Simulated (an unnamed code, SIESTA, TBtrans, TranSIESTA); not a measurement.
# Transport through 4 layers of Li in Nb(100), on the host's in-plane sites (relaxed at zero bias, lead layers held), part 2 of 5

A study of how the conductance of 4 layers of Li in Nb(100), on the host's in-plane sites (relaxed at zero bias, lead layers held) changes with the level of theory. The current runs along the third cell vector; the first and last atoms are layers of the leads.

SIESTA 5.4.2, the unnamed code, TranSIESTA 5.4.2 and TBtrans 5.4.2; PBE, numerical atomic orbitals (DZP), PseudoDojo norm-conserving files converted to PSML; other levels are named step by step (the session's first sound run).

So far, transmission at the Fermi level: step 3 (the same cell by plane waves) 0.584.

### Step 4. One principal layer of the lead

This step: PBE, numerical atomic orbitals (DZP), PseudoDojo norm-conserving files converted to PSML; periodic bulk run (SIESTA 5.4.2).

System of this step: principal layer of the lead. The cell holds 4 atoms: 4 Nb. Its edges and angles: a = 3.320 Å, b = 3.320 Å, c = 6.640 Å, α = 90.0°, β = 90.0°, γ = 90.0°. The structure's axis is c.

The half-infinite leads enter through self-energies, which come from the Hamiltonian of one bulk principal layer. This run also gives the lead's Fermi level, to which the junction is matched.

ELEC.fdf

```
SystemLabel ELEC
NumberOfAtoms 4
NumberOfSpecies 2
%block ChemicalSpeciesLabel
  1 41 Nb
  2 3 Li
%endblock ChemicalSpeciesLabel
LatticeConstant 1.0 Ang
%block LatticeVectors
  3.320000 0.000000 0.000000
  0.000000 3.320000 0.000000
  0.000000 0.000000 6.640000
%endblock LatticeVectors
AtomicCoordinatesFormat Ang
%block AtomicCoordinatesAndAtomicSpecies
  0.000000 0.000000 0.830000 1
  1.660000 1.660000 2.490000 1
  0.000000 0.000000 4.150000 1
  1.660000 1.660000 5.810000 1
%endblock AtomicCoordinatesAndAtomicSpecies
XC.Functional GGA
XC.Authors PBE
PAO.BasisSize DZP
PAO.EnergyShift 0.01 Ry
PAO.SplitNorm 0.15
Mesh.Cutoff 300 Ry
ElectronicTemperature 300 K
Spin non-polarized
MaxSCFIterations 200
SCF.MustConverge true
SCF.DM.Tolerance 0.0001
SCF.H.Tolerance 0.001 eV
SCF.Mixer.Method Pulay
SCF.Mixer.Weight 0.05
SCF.Mixer.History 10
WriteMullikenPop 1
PAO.Polarization.NonPerturbative true
%block kgrid.MonkhorstPack
  8 0 0 0.0
  0 8 0 0.0
  0 0 14 0.0
%endblock kgrid.MonkhorstPack
Diag.ParallelOverK true
TS.HS.Save true
TS.DE.Save true
```

Command:

```
OMP_NUM_THREADS=1 mpirun -n 4 siesta ELEC.fdf > dzp.lead.out
```

What it wrote:

```text
[set-up: chosen lines alone; mixer, timer, moment and ruler lines and repeats of a warning are left out throughout]
                           *  WELCOME TO SIESTA  *
reinit: Reading from file ELEC.fdf
reinit: System Label: ELEC
Semicore shell(s) with  8 electrons included in the valence for Nb
Semicore shell(s) with  2 electrons included in the valence for Li
%block PAO.Basis                 # Define Basis set
# WARNING: This information might be incomplete!
Nb                    5                    # Species label, number of l-shells
 n=4   0   1                         # n, l, Nzeta
   3.051
   1.000
 n=5   0   2                         # n, l, Nzeta
   7.969      5.996
   1.000      1.000
 n=4   1   1                         # n, l, Nzeta
   3.497
   1.000
 n=5   1   1                         # n, l, Nzeta
   7.969
   1.000
 n=4   2   2                         # n, l, Nzeta
   6.142      4.248
   1.000      1.000
Li                    3                    # Species label, number of l-shells
 n=1   0   1                         # n, l, Nzeta
   2.447
   1.000
 n=2   0   2                         # n, l, Nzeta
   8.986      6.783
   1.000      1.000
 n=2   1   1                         # n, l, Nzeta
   8.986
   1.000
%endblock PAO.Basis
siesta: System type = bulk
initatomlists: Number of atoms, orbitals, and projectors:      4    76    72
redata: Spin configuration                          = none
redata: Mesh Cutoff                                 =   300.0000 Ry
redata: Max. number of SCF Iter                     =      200
Total number of electrons:    52.000000
siesta: k-grid: Number of k-points = 488
Attempting to read DM from file... Failed...
InitMesh: MESH = 36 x 36 x 72 = 93312
InitMesh: Mesh cutoff (required, used) =   300.000   324.961 Ry
[...]
iscf     Eharris(eV)        E_KS(eV)     FreeEng(eV)     dDmax    Ef(eV) dHmax(eV)
   scf:    1    -6754.070639    -6773.081475    -6773.093482  0.526254 -3.114716  5.686285
   scf:    2    -6774.182425    -6773.636657    -6773.648415  0.037986 -3.201738  5.223705
   scf:    3    -6778.350774    -6776.643032    -6776.654713  0.345090 -4.168446  0.108841
   scf:    4    -6776.640636    -6776.643887    -6776.656097  0.016405 -4.121318  0.179171
   scf:    5    -6776.647323    -6776.646011    -6776.658096  0.006923 -4.192911  0.007949
   scf:    6    -6776.646004    -6776.646008    -6776.658097  0.000390 -4.187787  0.004258
   scf:    7    -6776.646025    -6776.646017    -6776.658099  0.000296 -4.189107  0.000331
mix: Pulay -- inversion failed, > SVD [rank/size] 3 / 6
   scf:    8    -6776.646017    -6776.646017    -6776.658099  0.000004 -4.189087  0.000284
SCF Convergence by DM+H criterion
max |DM_out - DM_in|         :     0.0000039921
max |H_out - H_in|      (eV) :     0.0002842462
SCF cycle converged after 8 iterations
[...]
siesta: E_KS(eV) =            -6776.6460
[...]
Max    0.000000    constrained
[...]
siesta: Final energy (eV):
siesta:  Band Struct. =   -1416.635030
siesta:       Kinetic =    1967.028171
siesta:       Hartree =     814.526541
siesta:         Edftu =       0.000000
siesta:       Eso     =       0.000000
siesta:    Ext. field =       0.000000
siesta:         Exch. =   -1319.480680
siesta:         Corr. =     -99.450600
siesta:     Bulk bias =       0.000000
siesta:   Exch.-corr. =   -1418.931280
siesta:  Ion-electron =   -3940.577689
siesta:       Ion-ion =   -4198.691760
siesta:       Ekinion =       0.000000
siesta: D3 dispersion =       0.000000
siesta:         Total =   -6776.646017
siesta:         Fermi =      -4.189087
[...]
WARNING: BASIS_ENTHALPY and BASIS_HARRIS_ENTHALPY files are deprecated. They will be removed in future releases.
[...]
Mulliken Atomic Populations:
Atom #   charge [q] valence [e]  Species
     1     0.000000   13.000000  Nb
     2     0.000000   13.000000  Nb
     3    -0.000000   13.000000  Nb
     4    -0.000000   13.000000  Nb
--------------------
 Total    -0.000000
[...]
Job completed
Job completed
```

This step gave:

```
free energy                                    : -6776.6581 eV
Fermi energy                                   : -4.189 eV
orbitals                                       : 76
largest coupling past the next principal layer : 0 eV
```

SIESTA lists orbital radii in bohr. The longest on the lead's atoms, 7.97 bohr, is 4.22 Å, so two such orbitals overlap up to 8.43 Å; the nearest atoms of layers two apart are 8.63 Å apart. The projectors of the pseudopotentials let the Hamiltonian reach a little farther than the overlap.

The open system couples each principal layer to its neighbours alone. The stored Hamiltonian has no element past the next layer.

### Step 5. Self-consistent junction, 0 V, case PBE, DZP

This step: PBE, numerical atomic orbitals (DZP), PseudoDojo norm-conserving files converted to PSML; open system by non-equilibrium Green functions (TranSIESTA 5.4.2).

System of this step: 4 layers of Li in Nb(100), on the host's in-plane sites as built, then relaxed. The cell holds 16 atoms: 12 Nb and 4 Li. Its edges and angles: a = 3.320 Å, b = 3.320 Å, c = 27.306 Å, α = 90.0°, β = 90.0°, γ = 90.0°. Regions: left electrode layer, 4 atoms (4 Nb); scattering region, 8 atoms (4 Nb and 4 Li); right electrode layer, 4 atoms (4 Nb). The structure's axis is c.

Now the junction itself. A periodic cycle gives a start, then the density is found from Green functions with open boundaries, summed on a complex contour that starts below the deepest valence shell.

DEV.fdf

```
SystemLabel DEV
NumberOfAtoms 16
NumberOfSpecies 2
%block ChemicalSpeciesLabel
  1 41 Nb
  2 3 Li
%endblock ChemicalSpeciesLabel
LatticeConstant 1.0 Ang
%block LatticeVectors
  3.320000 0.000000 0.000000
  0.000000 3.320000 0.000000
  0.000000 0.000000 27.306338
%endblock LatticeVectors
AtomicCoordinatesFormat Ang
%block AtomicCoordinatesAndAtomicSpecies
  0.000000 0.000000 0.830000 1
  1.660000 1.660000 2.490000 1
  0.000000 0.000000 4.150000 1
  1.660000 1.660000 5.810000 1
  -0.000001 -0.000000 7.463041 1
  1.660000 1.660000 8.942204 1
  -0.000001 -0.000001 10.828860 2
  1.659999 1.660000 12.629144 2
  0.000003 0.000002 14.677057 2
  1.659999 1.660001 16.477472 2
  -0.000001 -0.000000 18.364090 1
  1.659999 1.660000 19.843567 1
  0.000000 0.000000 21.496338 1
  1.660000 1.660000 23.156338 1
  0.000000 0.000000 24.816338 1
  1.660000 1.660000 26.476338 1
%endblock AtomicCoordinatesAndAtomicSpecies
XC.Functional GGA
XC.Authors PBE
PAO.BasisSize DZP
PAO.EnergyShift 0.01 Ry
PAO.SplitNorm 0.15
Mesh.Cutoff 300 Ry
ElectronicTemperature 300 K
Spin non-polarized
MaxSCFIterations 200
SCF.MustConverge true
SCF.DM.Tolerance 0.002
SCF.H.Tolerance 0.03 eV
TS.SCF.DM.Tolerance 0.0001
TS.SCF.H.Tolerance 2.205e-04 Ry
SCF.Mixer.Method Pulay
SCF.Mixer.Weight 0.05
SCF.Mixer.History 10
WriteMullikenPop 1
PAO.Polarization.NonPerturbative true
%block kgrid.MonkhorstPack
  8 0 0 0.0
  0 8 0 0.0
  0 0 2 0.0
%endblock kgrid.MonkhorstPack
%block TS.Elecs
  Left
  Right
%endblock TS.Elecs
%block TS.Elec.Left
  HS ELEC.TSHS
  DM-init bulk
  chemical-potential Left
  semi-inf-direction -A3
  electrode-position 1
  bulk true
  Eta 0.0001 eV
  Out-of-core true
  tbt.Out-of-core false
%endblock TS.Elec.Left
%block TS.Elec.Right
  HS ELEC.TSHS
  DM-init bulk
  chemical-potential Right
  semi-inf-direction +A3
  electrode-position end -1
  bulk true
  Eta 0.0001 eV
  Out-of-core true
  tbt.Out-of-core false
%endblock TS.Elec.Right
%block TS.ChemPots
  Left
  Right
%endblock TS.ChemPots
%block TS.ChemPot.Left
  mu V/2
  contour.eq
    begin
      C-Left
      T-Left
    end
%endblock TS.ChemPot.Left
%block TS.Contour.C-Left
  part circle
  from -80.0 eV + V/2 to -10 kT + V/2
  points 40
  method g-legendre
%endblock TS.Contour.C-Left
%block TS.Contour.T-Left
  part tail
  from prev to inf
  points 10
  method g-fermi
%endblock TS.Contour.T-Left
%block TS.ChemPot.Right
  mu -V/2
  contour.eq
    begin
      C-Right
      T-Right
    end
%endblock TS.ChemPot.Right
%block TS.Contour.C-Right
  part circle
  from -80.0 eV - V/2 to -10 kT - V/2
  points 40
  method g-legendre
%endblock TS.Contour.C-Right
%block TS.Contour.T-Right
  part tail
  from prev to inf
  points 10
  method g-fermi
%endblock TS.Contour.T-Right
TS.Elecs.Neglect.Principal true
TS.Contours.Eq.Pole 2.5 eV
%block TS.Contours.nEq
  neq
%endblock TS.Contours.nEq
%block TS.Contour.nEq.neq
  part line
  from -|V|/2 - 5 kT to |V|/2 + 5 kT
  delta 0.02 eV
  method mid-rule
%endblock TS.Contour.nEq.neq
Diag.ParallelOverK true
SaveElectrostaticPotential true
DM.UseSaveDM true
SolutionMethod transiesta
TS.Voltage 0 eV
TS.SCF.dQ.Converge false
TS.Contours.nEq.Eta 0.005 eV
```

Command:

```
OMP_NUM_THREADS=1 mpirun -n 4 siesta DEV.fdf > dzp.scf0.out
```

What it wrote:

```text
[set-up: chosen lines alone; mixer, timer, moment and ruler lines and repeats of a warning are left out throughout]
                           *  WELCOME TO SIESTA  *
reinit: Reading from file DEV.fdf
reinit: System Label: DEV
Semicore shell(s) with  8 electrons included in the valence for Nb
Semicore shell(s) with  2 electrons included in the valence for Li
# WARNING: This information might be incomplete!
siesta: System type = bulk
initatomlists: Number of atoms, orbitals, and projectors:     16   252   248
redata: Spin configuration                          = none
redata: Mesh Cutoff                                 =   300.0000 Ry
redata: Max. number of SCF Iter                     =      200
Total number of electrons:   168.000000
siesta: k-grid: Number of k-points = 77
Electrode: Left has very few k-points in the semi-infinite direction, at least 20 is recommended.
ts: Voltage                                         =    0.0000 Volts
ts: Electronic temperature                          =  300.000000 K
ts: Solution method                                 =    BTD
ts:           >> Electrodes <<
ts: >> Left
ts:   Semi-infinite direction for electrode         = negative wrt. E3
ts:   Chemical shift                                =    0.000000 eV
ts:   Electronic temperature                        =  300.000000 K
ts:   Bulk H, S in electrode region                 =    T
ts: >> Right
ts:   Semi-infinite direction for electrode         = positive wrt. E3
ts:   Chemical shift                                =    0.000000 eV
ts:   Electronic temperature                        =  300.000000 K
ts:   Bulk H, S in electrode region                 =    T
ts:            >> Residual contour <<
ts:    Number of poles                              =   16
ts:          >> Equilibrium contour <<
 Left principal cell is perfect!
 Right principal cell is perfect!
Attempting to read DM, EDM from TSDE file... Failed...
Attempting to read DM from file... Failed...
transiesta: Initialization run using siesta
InitMesh: MESH = 36 x 36 x 288 = 373248
InitMesh: Mesh cutoff (required, used) =   300.000   307.440 Ry
[...]
iscf     Eharris(eV)        E_KS(eV)     FreeEng(eV)     dDmax    Ef(eV) dHmax(eV)
   scf:    1   -19997.264061   -20758.219323   -20758.270327  0.628602 -3.389049235.294989
   scf:    2    -4084.440209   -16129.982188   -16130.006862  1.628086  0.797040883.833108
   scf:    3   -22330.305382   -20902.602637   -20902.630023  1.573102 -3.134391169.920119
   scf:    4   -21060.815367   -21099.359195   -21099.389160  0.259663 -3.292363 18.827159
   scf:    5   -21103.958960   -21103.790978   -21103.819107  0.066891 -3.307340 13.447118
   scf:    6   -21103.976211   -21104.231927   -21104.260824  0.032153 -3.354106 13.214678
   scf:    7   -21082.810209   -21099.755728   -21099.800164  0.249017 -3.850638 38.430872
   scf:    8   -21080.443852   -21104.296142   -21104.333772  0.079888 -3.665654 31.295202
   scf:    9   -21062.690243   -21087.358369   -21087.394749  0.135928 -3.952683 66.000339
   scf:   10   -21100.854383   -21094.420317   -21094.459894  0.017551 -4.012326 54.906404
   scf:   11   -21116.113839   -21110.155284   -21110.203343  0.058665 -4.212508 11.427369
   scf:   12   -21105.857711   -21109.691984   -21109.742783  0.071925 -4.182641 11.460541
   scf:   13   -21081.694749   -21101.917775   -21101.959879  0.120071 -4.273991 30.145525
   scf:   14   -21114.459260   -21111.137668   -21111.187875  0.067690 -4.289910  7.351929
   scf:   15   -21110.340579   -21111.380474   -21111.433320  0.031137 -4.309493  5.021343
   scf:   16   -21111.543283   -21111.467508   -21111.520296  0.002736 -4.307545  3.842262
   scf:   17   -21111.531238   -21111.589336   -21111.641532  0.010998 -4.299764  0.929890
   scf:   18   -21111.418678   -21111.546139   -21111.598758  0.007696 -4.314811  2.469145
   scf:   19   -21111.593911   -21111.594980   -21111.647306  0.005354 -4.314581  0.135052
   scf:   20   -21111.581370   -21111.590323   -21111.642536  0.001719 -4.317084  0.843528
   scf:   21   -21111.594708   -21111.595239   -21111.647534  0.002124 -4.327772  0.047427
   scf:   22   -21111.595198   -21111.595224   -21111.647513  0.000222 -4.328593  0.074922
   scf:   23   -21111.595254   -21111.595302   -21111.647558  0.000316 -4.329108  0.062144
   scf:   24   -21111.595330   -21111.595321   -21111.647576  0.000145 -4.329734  0.027888
SCF Convergence by DM+H criterion
max |DM_out - DM_in|         :     0.0001454672
max |H_out - H_in|      (eV) :     0.0278882639
SCF cycle converged after 24 iterations
[...]
*  WELCOME TO TRANSIESTA  *
[...]
transiesta: Initializing bulk DM in electrodes.
[...]
transiesta: Charge distribution, target =    168.00000
Total charge                  [Q]  :    167.91720
Device                        [D]  :     62.30205
Left                          [E1] :    50.25029
Left                 / device [C1] :     1.68228
Right                         [E2] :    50.25029
Right                / device [C2] :     1.68258
Other                         [O]  :      1.74971
Excess charge                [dQ]  : -8.28001E-02
[... further lines left out ...]
ts-q:    62.787    50.250     1.497    50.250     1.493  0.273E-01
ts-scf:   21   -26698.019091   -26701.046862   -26701.046862  0.028354 -4.329734  0.336903
ts-q:    62.779    50.250     1.472    50.250     1.476 -0.235E-01
ts-scf:   22   -26699.213934   -26700.125651   -26700.125651  0.008478 -4.329734  0.267460
ts-q:    62.780    50.250     1.481    50.250     1.481 -0.736E-02
ts-scf:   23   -26700.783706   -26700.458383   -26700.458383  0.003182 -4.329734  0.051725
ts-q:    62.784    50.250     1.486    50.250     1.486  0.695E-02
ts-scf:   24   -26700.877036   -26700.670813   -26700.670813  0.002278 -4.329734  0.074905
ts-q:    62.784    50.250     1.487    50.250     1.485  0.606E-02
ts-scf:   25   -26700.680297   -26700.675420   -26700.675420  0.000614 -4.329734  0.122950
ts-q:    62.780    50.250     1.482    50.250     1.482 -0.521E-02
ts-scf:   26   -26700.340604   -26700.506172   -26700.506172  0.001494 -4.329734  0.038666
ts-q:    62.780    50.250     1.482    50.250     1.483 -0.428E-02
ts-scf:   27   -26700.540948   -26700.523739   -26700.523739  0.000249 -4.329734  0.048139
ts-q:    62.781    50.250     1.483    50.250     1.483 -0.195E-02
ts-scf:   28   -26700.617350   -26700.570997   -26700.570997  0.000370 -4.329734  0.011756
ts-q:    62.781    50.250     1.483    50.250     1.483 -0.331E-02
ts-scf:   29   -26700.532525   -26700.551512   -26700.551512  0.000566 -4.329734  0.018288
ts-q:    62.782    50.250     1.484    50.250     1.484 -0.862E-04
ts-scf:   30   -26700.645748   -26700.599257   -26700.599257  0.000368 -4.329734  0.021884
ts-q:    62.782    50.250     1.483    50.250     1.483 -0.191E-02
ts-scf:   31   -26700.549200   -26700.573890   -26700.573890  0.000289 -4.329734  0.001903
ts-q:    62.782    50.250     1.483    50.250     1.483 -0.188E-02
ts-scf:   32   -26700.573157   -26700.573530   -26700.573530  0.000074 -4.329734  0.001118
SCF Convergence by DM+H criterion
max |DM_out - DM_in|         :     0.0000744146
max |H_out - H_in|      (eV) :     0.0011179054
     Q(TS) - Q(dev)          :    -0.0018781199
SCF cycle converged after 32 iterations
[...]
siesta: E_KS(eV) =           -21112.9767
[...]
Max    3.323193    constrained
[...]
Max    1.693560    constrained
[...]
transiesta: Charge distribution, target =    168.00000
Total charge                  [Q]  :    167.99812
Device                        [D]  :     62.78200
Left                          [E1] :    50.25029
Left                 / device [C1] :     1.48286
Right                         [E2] :    50.25029
Right                / device [C2] :     1.48298
Other                         [O]  :      1.74971
Excess charge                [dQ]  : -1.87812E-03
[...]
siesta: Final energy (eV):
siesta:  Band Struct. =   -4712.629881
siesta:       Kinetic =    6464.060775
siesta:       Hartree =   24813.294172
siesta:         Edftu =       0.000000
siesta:       Eso     =       0.000000
siesta:    Ext. field =       0.000000
siesta:         Exch. =   -4128.805930
siesta:         Corr. =    -307.951133
siesta:     Bulk bias =       0.000000
siesta:   Exch.-corr. =   -4436.757063
siesta:  Ion-electron =  -57355.322248
siesta:       Ion-ion =    9401.747651
siesta:       Ekinion =       0.000000
siesta: D3 dispersion =       0.000000
siesta:         Total =  -21112.976714
ts:         E-dN  =       0.000000
ts:     Band Stru =   -1891.474172
ts:       Kinetic =    2547.913427
ts:      Ion-elec =  -59026.771716
ts:         Total =  -26700.573530
siesta:         Fermi =      -4.329734
siesta: Atomic forces (eV/Ang):
siesta:      1    0.000000   -0.000000    0.007095
siesta:      2    0.000000   -0.000001   -0.048296
siesta:      3    0.000003   -0.000015   -0.403430
siesta:      4    0.000053    0.000021    3.302294
siesta:      5   -0.000055   -0.000004   -1.670678
siesta:      6   -0.000003   -0.000001   -1.431214
siesta:      7    0.000001    0.000001    0.026478
siesta:      8    0.000002    0.000000    0.004701
siesta:      9   -0.000004   -0.000001   -0.004459
siesta:     10    0.000003   -0.000000   -0.026589
siesta:     11    0.000001    0.000002    1.433513
siesta:     12   -0.000058   -0.000005    1.693560
siesta:     13    0.000051    0.000021   -3.323193
siesta:     14    0.000005   -0.000015    0.397634
siesta:     15    0.000000   -0.000001    0.049754
siesta:     16    0.000000   -0.000000   -0.007318
siesta: ----------------------------------------
siesta:    Tot   -0.000001    0.000001   -0.000148
[...]
WARNING: BASIS_ENTHALPY and BASIS_HARRIS_ENTHALPY files are deprecated. They will be removed in future releases.
[...]
Mulliken Atomic Populations:
Atom #   charge [q] valence [e]  Species
     1     0.000055   12.999945  Nb
     2     0.002388   12.997612  Nb
     3    -0.002129   13.002129  Nb
     4     0.133114   12.866886  Nb
     5    -0.125275   13.125275  Nb
     6     0.107401   12.892599  Nb
     7    -0.131052    3.131052  Li
     8     0.016402    2.983598  Li
     9     0.016435    2.983565  Li
    10    -0.131035    3.131035  Li
    11     0.107223   12.892777  Nb
    12    -0.125014   13.125014  Nb
    13     0.133004   12.866996  Nb
    14    -0.002091   13.002091  Nb
    15     0.002397   12.997603  Nb
    16     0.000056   12.999944  Nb
--------------------
 Total     0.001878
[...]
Job completed
Job completed
```

Numbers from this step:

| Quantity | Value |
| --- | --- |
| orbitals | 252 |
| excess charge of the open region | -0.00188 e |

The open region is not held to a fixed charge; it ends 0.0019 electron under neutrality, which is small. The largest force on an atom between the electrode layers and over 3 Å from them is 1.4 eV/Å.

[end of part 2 of 5]

[Logs are printed without paths, hosts, clocks, repeated set-up lines and the standing remarks that a program may print on its own settings, such as how far it seeks lower states.]

[Hosts, paths, dates, database ids (printed as entryN), source tags and the programs' standing remarks are cut or masked in the printed files.]

[The hand estimate by Mott's formula is printed only where it lies within 25 % of the full integral.]
